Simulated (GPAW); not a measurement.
Computed results, one entry a study. Some values are withheld and marked by numbers in brackets.

```json
{"subject": "Screening of a field by a 7-layer slab of Zr(0001)", "lattice_ang": [[3.23, 0.0, 0.0], [1.615, 2.7973, 0.0], [0.0, 0.0, 33.4362]], "atoms": [["Zr", 0.0, 0.0, 0.2692], ["Zr", 0.6667, 0.6667, 0.3461], ["Zr", 0.0, 0.0, 0.4231], ["Zr", 0.6667, 0.6667, 0.5003], ["Zr", 0.0, 1.0, 0.5773], ["Zr", 0.6667, 0.6667, 0.6562], ["Zr", 0.0, 1.0, 0.7287]], "method": "GPAW, PAW setups; slab in vacuum (and 2 further levels or steps)", "program": "GPAW 26.7.0", "settings_of_one_run": "mode pw, cutoff 400 eV, PBE, k mesh (11, 11), fermi-dirac smearing, smearing width 0.1 eV, nbands 160, dipole on, probe 6.8 Å", "cost": "10 runs, 1.8 h in all on 1 thread of Intel Xeon Platinum 8488C (Sapphire Rapids), shared host (the runs of this entry)", "notes": "The in-plane lattice was kept as typed, which isn’t the functional’s own and leaves some strain; spin-orbit coupling and temperature are left out.", "results": {"work_function_upper_and_lower_face": "4.168 and 4.199 eV", "dipole_along_the_normal": "0.00160 e Å", "induced_dipole_per_field": "[1]", "out_of_plane_polarisability_per_area_alpha_eps_0_a": "20.2 Å"}}
```

Q: Give the missing entries.

[1] induced dipole per field (Zr(0001)): 1.01 e Å per V/Å. The field induces 1.01 e Å per V/Å, a polarisable thickness α/(ε0 A) of 20.2 Å beside 15.4 Å between the outermost nuclei. A perfect conductor would give the distance between its two image planes; a dielectric of thickness t gives t(1 - 1/ε).

[Logs are printed without paths, hosts, clocks, repeated set-up lines and the standing remarks that a program may print on its own settings, such as how far it seeks lower states.]

[Hosts, paths, dates, database ids (printed as entryN), source tags and the programs' standing remarks are cut or masked in the printed files.]
